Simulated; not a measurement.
# CN on Mg(0001), fcc start, 2x2 cell: photoemission fingerprints

What would XPS and UPS show for CN on Mg(0001), fcc start, 2x2 cell?

Main program and level: unnamed code; DFT, PBE, plane-wave PAW, default files, scalar-relativistic.

## Step 1: Starting point

The cell holds 4 atoms: 4 Mg. Cell: a = 3.190 Å, b = 3.190 Å, c = 22.785 Å, α = 90.0°, β = 90.0°, γ = 60.0°. It derives from Mg. Vacuum lies along c.

## Step 2: The clean face

The clean face is the reference for what the added atoms change.

File input.yaml:

```yaml
crystal:
  lattice:
    - [3.19, 0.0, 0.0]
    - [1.595, 2.7626210381, 0.0]
    - [0.0, 0.0, 22.785]
  atoms:
    - { symbol: Mg, position: [0.0, 0.0, 0.670836076] }
    - { symbol: Mg, position: [0.666666667, 0.666666667, 0.556945359] }
    - { symbol: Mg, position: [0.0, 0.0, 0.443054641] }
    - { symbol: Mg, position: [0.666666667, 0.666666667, 0.329163924] }
kpoints:
  mp_grid: { grid: [18, 18, 1] }
scf:
  occupations: { method: fermi_dirac, width: 0.05 }
  n_extra_bands: 12
hamiltonian:
  xc: pbe
  pseudopotentials: { kind: paw }
output:
  forces: true
  write_potential: true
  volumetric_format: []
  dos:
    projected: true
    de: 0.05
    e_range: [-30, 12]
    method: { smearing: { sigma: 0.1, scheme: gaussian } }
efield:
  axis: 3
  dipole_correction: true
relax:
  f_tol: 0.03
  max_steps: 50
  constraints: [{ sites: [2, 3] }]
```

Started as:

```
$ dft run input.yaml --threads 8 --pin off --max-ram 20480MiB --backend cpu --events-out ev --progress --plain --runs-dir out
```

Numbers of over 12 decimals in the logs are rounded to 6 here.

Log:

```text
scf.n_extra_bands = 12 over 20 filled bands (N_el = 40.0): the run solves 32 bands
Engine: dft, aarch64-unknown-linux-gnu
Pseudopotentials: kind: paw
Pseudopotential: Mg, paw, valence charge 10, recommended cutoff 420 eV (normal), Mg.paw
Functional definition: PBE
  parameter kappa = 0.804
  parameter beta = 0.066725
  exchange = pbe_x(kappa = kappa, mu = beta*pi^2/3)
  correlation = pbe_c(beta = beta)
Crystal: 4 atoms, lattice volume = 200.799 Å³
Basis set: ecut = 420 eV, 3977 PW (Γ), exchange–correlation on 48×48×320 points (8 copies of the dense FFT grid, shifted against one another)
Bands: 32, of which v1, the nominal top of the filled ones, is band 20 counted from 1 (19 counted from 0)
Symmetry: 6 space group operations
k-points: 37 of 324 (time reversal used)
Non-local potential: Mg, projectors of the file, l = 0: 3, l = 1: 2, l = 2: 1
PAW form: soft (Blöchl's): semilocal exchange-correlation on the pseudo side does not see the compensation charge
PAW one-centre angular grid: Mg, 110 points (default); XC on 64 Gauss nodes
Initial density: superposition of atomic densities (neutral atoms: chi_scale 0, normalization atom), corrected by the library's trained network
Initial wavefunctions: pseudopotential atomic-orbital guess
Functional: x = pbe(κ = 0.804, μ = 0.219515), c = pbe(β = 0.066725)
SCF iter   1: F=—  HF=-7694.609255 eV  |F-HF|=—  |Δ(HF+E_count)|=         —  Δρ=7.13e-4  dr2=4.73e-3  ethr=1.77e-3  p=0.000 e·Å  D=2.50e-14 V/Å  ΔV_dip=-0.00 eV  dr2_dipole=4.46e-8  V_vac-E_F(+/−)=3.83/3.83 eV  ⟨swp⟩=6.4  Hψ=6165  notcnv=0  defer=62
efield: sawtooth ramp at fractional position 0.9500 (placed from the atoms, in the widest stretch of the axis that holds none; the zero of the levels goes with the place), width 0.1000; the density the first Hamiltonian is built on has a dipole p = 0.000 e·Å; the dipole correction subtracts the counter field D = 2.50e-14 V/Å, which shifts the + side's vacuum level by -0.00 eV against the − side's; the planar-averaged density in the ramp window peaks in size at 5.0e-5 e/Å³
preconditioner: auto → LDOS  [metal: Δε(μ)=0.086 eV  Ē_g=7.186 eV  σ=0.050 eV  W_gap=0.35  n_scr=14 (ndim 8)  ℏωp=7.4 eV  f_vac=0.481  D(μ)=1.95/eV (n_scr^D=8)  β→1.0]
SCF iter   2: F=—  HF=-7694.609484 eV  |F-HF|=—  |Δ(HF+E_count)|=   2.28e-4  Δρ=2.75e-4  dr2=3.71e-4  ethr=1.18e-5  p=-0.000 e·Å  D=-3.93e-6 V/Å  ΔV_dip=0.00 eV  dr2_dipole=2.84e-8  V_vac-E_F(+/−)=3.79/3.79 eV  ⟨swp⟩=2.0  Hψ=1850  notcnv=0  defer=164
SCF iter   3: F=—  HF=-7694.609467 eV  |F-HF|=—  |Δ(HF+E_count)|=   1.61e-5  Δρ=1.05e-4  dr2=5.28e-5  ethr=9.26e-7  p=0.000 e·Å  D=2.13e-7 V/Å  ΔV_dip=-0.00 eV  dr2_dipole=3.49e-9  V_vac-E_F(+/−)=3.77/3.77 eV  ⟨swp⟩=3.0  Hψ=1891  notcnv=0  defer=164
iter 4 did not close the SCF: its close was put off for the readings that it lacked (scf_convergence_deferred on its scf_iter line)
SCF iter   4: F=-7694.609465 eV  HF=-7694.609464 eV  |F-HF|=4.17e-7  |Δ(HF+E_count)|=   3.18e-6  Δρ=1.62e-5  dr2=1.03e-6  ethr=1.32e-7  p=0.000 e·Å  D=8.18e-7 V/Å  ΔV_dip=-0.00 eV  dr2_dipole=2.46e-10  V_vac-E_F(+/−)=3.76/3.76 eV  ⟨swp⟩=3.0  Hψ=1864  notcnv=0  defer=164
iter 5 did not close the SCF: its close was put off for the readings that it lacked (scf_convergence_deferred on its scf_iter line)
SCF iter   5: F=-7694.609465 eV  HF=-7694.609465 eV  |F-HF|=2.45e-8  |Δ(HF+E_count)|=   7.02e-7  Δρ=4.33e-6  dr2=6.75e-8  ethr=2.57e-9  p=0.000 e·Å  D=1.82e-7 V/Å  ΔV_dip=-0.00 eV  dr2_dipole=2.81e-12  V_vac-E_F(+/−)=3.76/3.76 eV  ⟨swp⟩=2.1  Hψ=1616  notcnv=0  defer=164
SCF iter   6: F=-7694.609465 eV  HF=-7694.609465 eV  |F-HF|=2.17e-9  |Δ(HF+E_count)|=  5.02e-10  Δρ=1.92e-6  dr2=4.50e-9  ethr=1.69e-10  p=-0.000 e·Å  D=-1.08e-8 V/Å  ΔV_dip=0.00 eV  dr2_dipole=1.27e-12  V_vac-E_F(+/−)=3.76/3.76 eV  ⟨swp⟩=11.4  Hψ=7279  notcnv=0
SCF 1 converged in 6 iterations: F = -7694.609465 eV  dr2 = 4.50e-9
  greatest PAW one-centre occupation: 1.000 electrons in one spin orbital (limit 2), on the Mg atom at site 1 (counted from 0), in its partial waves of l = 0
relax step   1: F+E_penalty+E_count = -7694.60946500 eV  Δ(F+E_penalty+E_count) = +0.000e0 eV  max|allowed force component| = 4.974e-2 eV/Å  Δτ_max = 0.0000 Å  (6 SCF iters, dr2 threshold 2.25e-5 eV, accepted)
Initial density: handed on by an earlier stage of this run
Initial wavefunctions: those handed on with the density
iter 1 solved again at ethr=6.86e-6 eV; its pass at ethr=3.10e-3 eV (dr2=2.74e-3 eV) is discarded
SCF iter   1: F=—  HF=-7694.610400 eV  |F-HF|=—  |Δ(HF+E_count)|=         —  Δρ=2.56e-4  dr2=9.58e-4  ethr=6.86e-6  p=0.000 e·Å  D=2.35e-7 V/Å  ΔV_dip=-0.00 eV  dr2_dipole=1.75e-5  V_vac-E_F(+/−)=3.76/3.76 eV  ⟨swp⟩=2.4  Hψ=3967  notcnv=0  defer=173
efield: sawtooth ramp at fractional position 0.9500 (handed on by an earlier solve), width 0.1000; the density the first Hamiltonian is built on has a dipole p = 0.000 e·Å; the dipole correction subtracts the counter field D = 2.35e-7 V/Å, which shifts the + side's vacuum level by -0.00 eV against the − side's; the planar-averaged density in the ramp window peaks in size at 6.9e-6 e/Å³
preconditioner: auto → LDOS  [metal: Δε(μ)=0.022 eV  Ē_g=7.142 eV  σ=0.050 eV  W_gap=0.11  n_scr=14 (ndim 8)  ℏωp=7.4 eV  f_vac=0.478  D(μ)=2.05/eV (n_scr^D=8)  β→1.0]
SCF iter   2: F=—  HF=-7694.610331 eV  |F-HF|=—  |Δ(HF+E_count)|=   6.97e-5  Δρ=9.33e-5  dr2=1.14e-4  ethr=2.39e-6  p=-0.000 e·Å  D=-1.39e-4 V/Å  ΔV_dip=0.00 eV  dr2_dipole=2.04e-5  V_vac-E_F(+/−)=3.76/3.76 eV  ⟨swp⟩=1.8  Hψ=1146  notcnv=0  defer=173
SCF iter   3: F=—  HF=-7694.610329 eV  |F-HF|=—  |Δ(HF+E_count)|=   1.35e-6  Δρ=2.59e-5  dr2=5.72e-6  ethr=2.86e-7  p=0.000 e·Å  D=5.43e-5 V/Å  ΔV_dip=-0.00 eV  dr2_dipole=2.21e-8  V_vac-E_F(+/−)=3.76/3.76 eV  ⟨swp⟩=2.0  Hψ=1203  notcnv=0  defer=173
SCF iter   4: F=—  HF=-7694.610326 eV  |F-HF|=—  |Δ(HF+E_count)|=   3.73e-6  Δρ=5.63e-6  dr2=2.48e-7  ethr=1.43e-8  p=0.000 e·Å  D=1.01e-4 V/Å  ΔV_dip=-0.00 eV  dr2_dipole=2.33e-9  V_vac-E_F(+/−)=3.76/3.76 eV  ⟨swp⟩=2.0  Hψ=1154  notcnv=0  defer=173
SCF iter   5: F=-7694.610326 eV  HF=-7694.610326 eV  |F-HF|=3.76e-9  |Δ(HF+E_count)|=   4.16e-8  Δρ=1.44e-6  dr2=7.45e-9  ethr=2.50e-10  p=0.000 e·Å  D=1.30e-4 V/Å  ΔV_dip=-0.00 eV  dr2_dipole=9.56e-10  V_vac-E_F(+/−)=3.76/3.76 eV  ⟨swp⟩=13.9  Hψ=7284  notcnv=0
SCF 2 converged in 5 iterations: F = -7694.610326 eV  dr2 = 7.45e-9
  greatest PAW one-centre occupation: 1.000 electrons in one spin orbital (limit 2), on the Mg atom at site 2 (counted from 0), in its partial waves of l = 0
relax step   2: F+E_penalty+E_count = -7694.61032568 eV  Δ(F+E_penalty+E_count) = -8.607e-4 eV  max|allowed force component| = 1.373e-2 eV/Å  Δτ_max = 0.0300 Å  (5 SCF iters, accepted)
NSCF: frozen V_eff on 37 k-points
the band table was solved once a step of the walk had ended and its energy, with any forces and stress, was formed, with the checks that follow a solve (6763 applications of the Hamiltonian). They found nothing against the state; the energy, forces and stress were not computed again (output.eigenvalues in the input reference)
WARN: The output density's exchange-correlation potential varies sharply where the density is thin. Do not read a vacuum level from v_tot or v_xc, or from such a field of the output density. On a cell that repeats whose density bears no net charge and no dipole along the vacuum's axis use v_es (v_loc + v_h of the components); under efield.dipole_correction with no amplitude use v_es + v_field, which holds any externa [...]
SCF converged after 5 iterations
Free energy (F): -7694.610326 eV
Harris-Foulkes:  -7694.610326 eV  (|F-HF|=3.76e-9)
Internal energy: -7694.593863 eV  (E = F + TS)
E sigma→0 (E₀):  -7694.602094 eV
Entropy (-TS):   -0.016463 eV (-4.116 meV/atom)
Fermi energy:    0.592899 eV
Dipole field:    D = 0.000172 V/Å  (p = 0.000190 e·Å, saw-weighted, corrected)
Work function:   Φ+ = 3.7569 eV   Φ− = 3.7608 eV
Levels:          The Fermi level and band energies are counted from a zero that moves with the ramp; work functions are not
--- Per-component energies (eV) ---
  E_band       = -1631.482534
  E_kinetic    = 297.877345
  E_local      = -25631.497612  (includes V_loc(G=0)·N_el)
  E_nonlocal   = 383.031333
  E_hartree    = 11788.987751
  E_xc         = -112.358809
  E_vxc        = -144.879235  (∫ρ·V_xc dr)
  E_paw        = -1170.506755  (= ΣΔE_a)
  E_vpaw       = -113.982694  (= ΣTr[D̂ρ^β])
  E_aug_tail   = -0.000014  (compensation charges beyond the density's cutoff)
  E_efield     = 0.000000  (sawtooth field / dipole correction)
  E_vefield    = -0.000057  (∫n·V_field dr)
  E_ewald      = 6749.872898
  E_smearing   = -0.016463  (= −TS)
  E_closure    = -0.000000  (closes the sum)
  Σ components = -7694.610326   (vs F -7694.610326, Δ=0.00e0)
--- Forces (eV/Å), atoms counted from 1 ---
  atom   1  Mg     0.00000000    -0.00000000     0.01373067
  atom   2  Mg    -0.00000000     0.00000000    -0.01101542
  atom   3  Mg     0.00000000    -0.00000000     0.04485258
  atom   4  Mg    -0.00000000     0.00000000    -0.04757121
  max |Σ_I F_I| component: 3.38e-6 eV/Å
--- Band table (eV; the first three rows and the last of 37) ---
  k-point 0: bands = [... 16 lower, -6.0067, -5.2160, -3.9274, -2.1723, -0.4125, 1.7848, 3.3578, 4.3668, ... 8 higher]
  k-point 1: bands = [... 16 lower, -5.9456, -5.1553, -3.8673, -2.1125, -0.3558, 1.8422, 3.4164, 4.4257, ... 8 higher]
  k-point 2: bands = [... 16 lower, -5.7626, -4.9735, -3.6872, -1.9334, -0.1855, 2.0136, 3.5914, 4.6018, ... 8 higher]
  k-point 36: bands = [... 16 lower, 0.2973, 0.3234, 0.3321, 1.0002, 1.0056, 1.0143, 2.1722, 2.8225, ... 8 higher]
--- Relaxed structure (2 steps of the walk, 2 accepted, 0 SCFs on fresh bases) ---
  F+E_penalty+E_count = -7694.61032568 eV   max|allowed force component| = 1.373e-2 eV/Å
  atoms:
    - { symbol: Mg, position: [0, 0, 0.672154] }
    - { symbol: Mg, position: [0.666667, 0.666667, 0.557087] }
    - { symbol: Mg, position: [0.0, 0.0, 0.443054641] }
    - { symbol: Mg, position: [0.666667, 0.666667, 0.329163924] }
```

Run time: 4.8 s. Hardware: 8 threads of Arm Neoverse V1, shared host; peak memory 0.66 GiB; 33 s of CPU time.

Relaxation path:

| step | energy less that of the first step (eV) | largest force component (eV/Å) |
| --- | --- | --- |
| 1 | 0.0000 | 0.0497 |
| 2 | -0.0009 | 0.0137 |

The run keeps the 6 symmetry operations that it works with, so distortions that break them were not tested.

The atoms that moved most (Å):

| atom | dx | dy | dz | length |
| --- | --- | --- | --- | --- |
| Mg1 | 0.000 | 0.000 | 0.030 | 0.030 |

This step gave:

```yaml
free_energy: -7694.6103 eV
energy_at_zero_smearing: -7694.6021 eV
smearing_term_ts: 0.01646 eV
fermi_energy: 0.5929 eV
symmetry_operations: 6
zero_of_energy: Fermi level
share_of_occupied_states_in_no_projected_shell: 0.2668 of the occupied states in the window
dos_at_the_fermi_level: 2.031 states/eV/cell
work_function_upper_face: 3.757 eV
work_function_lower_face: 3.760 eV
```

The planar mean, electrostatic potential oscillates, so the rows of the table below give means over windows of 1 Å about each position, cut where the curve ends. Its maxima inside the range that stand out by 2 % of the span (Å: eV): 8.8: 0.937, 11.4: 0.989, 14.0: 1.01. Its minima: 7.5: -11.8, 10.1: -11.8, 12.7: -11.8, 15.4: -11.8.

From the Fermi level. The planar mean, electrostatic potential by z; means over each step:

| z (Å) | planar mean, electrostatic potential (eV) |
| --- | --- |
| 0 | 3.76 |
| 1 | 3.76 |
| 2 | 3.76 |
| 3 | 3.76 |
| 4 | 3.74 |
| 5 | 3.58 |
| 6 | 2.24 |
| 7 | -5.64 |
| 8 | -5.54 |
| 9 | -0.170 |
| 10 | -8.98 |
| 11 | -1.23 |
| 12 | -3.26 |
| 13 | -7.61 |
| 14 | 0.309 |
| 15 | -7.57 |
| 16 | -3.40 |
| 17 | 2.72 |
| 18 | 3.64 |
| 19 | 3.75 |
| 20 | 3.76 |
| 21 | 3.76 |
| 22 | 3.76 |

Recipe: projected DOS times atomic cross section and asymmetry factor (unpolarised light, 45° from the beam), occupied states only, Fermi edge at 300 K, a Lorentzian width of 0.05 eV growing by 0.08 eV per eV of binding energy, and a resolution of 0.2 eV. Each atom is damped by exp[−depth/(λ cos θ)], θ = 0° from the normal, λ from the universal curve. Curves are cut 10 eV under the photon energy, above any shell that the free atom's threshold puts out of reach, or at the lower edge of the window: 8.3 eV at 21.2 eV, 8.3 eV at 100 eV, 8.3 eV at 1486.7 eV, 8.3 eV at 2150 eV and 8.3 eV at 5414.7 eV. Matrix elements of the solid and inelastic losses aren't modelled, nor non-dipole terms, which matter above 3 keV.

How the area divides among the shells (%):

| shell | 21.2 eV | 100 eV | 1486.7 eV | 2150 eV | 5414.7 eV |
| --- | --- | --- | --- | --- | --- |
| Mg 3s | 86.5 | 82.3 | 97.1 | 97.8 | 99.0 |
| Mg 3p* | 13.5 | 17.7 | 2.9 | 2.2 | 1.0 |

At the Fermi level the DOS is 2.03 states/eV a cell.

(Part 1 of 4 ends here.)

[Logs are printed without paths, hosts, clocks, repeated set-up lines and the standing remarks that a program may print on its own settings, such as how far it seeks lower states.]

[Hosts, paths, dates, database ids (printed as entryN), source tags and the programs' standing remarks are cut or masked in the printed files.]

[Maps of the electrostatic potential energy from the program leave out the sawtooth potential of an applied field or a dipole correction, so their vacuum need not be flat; work functions include it.]
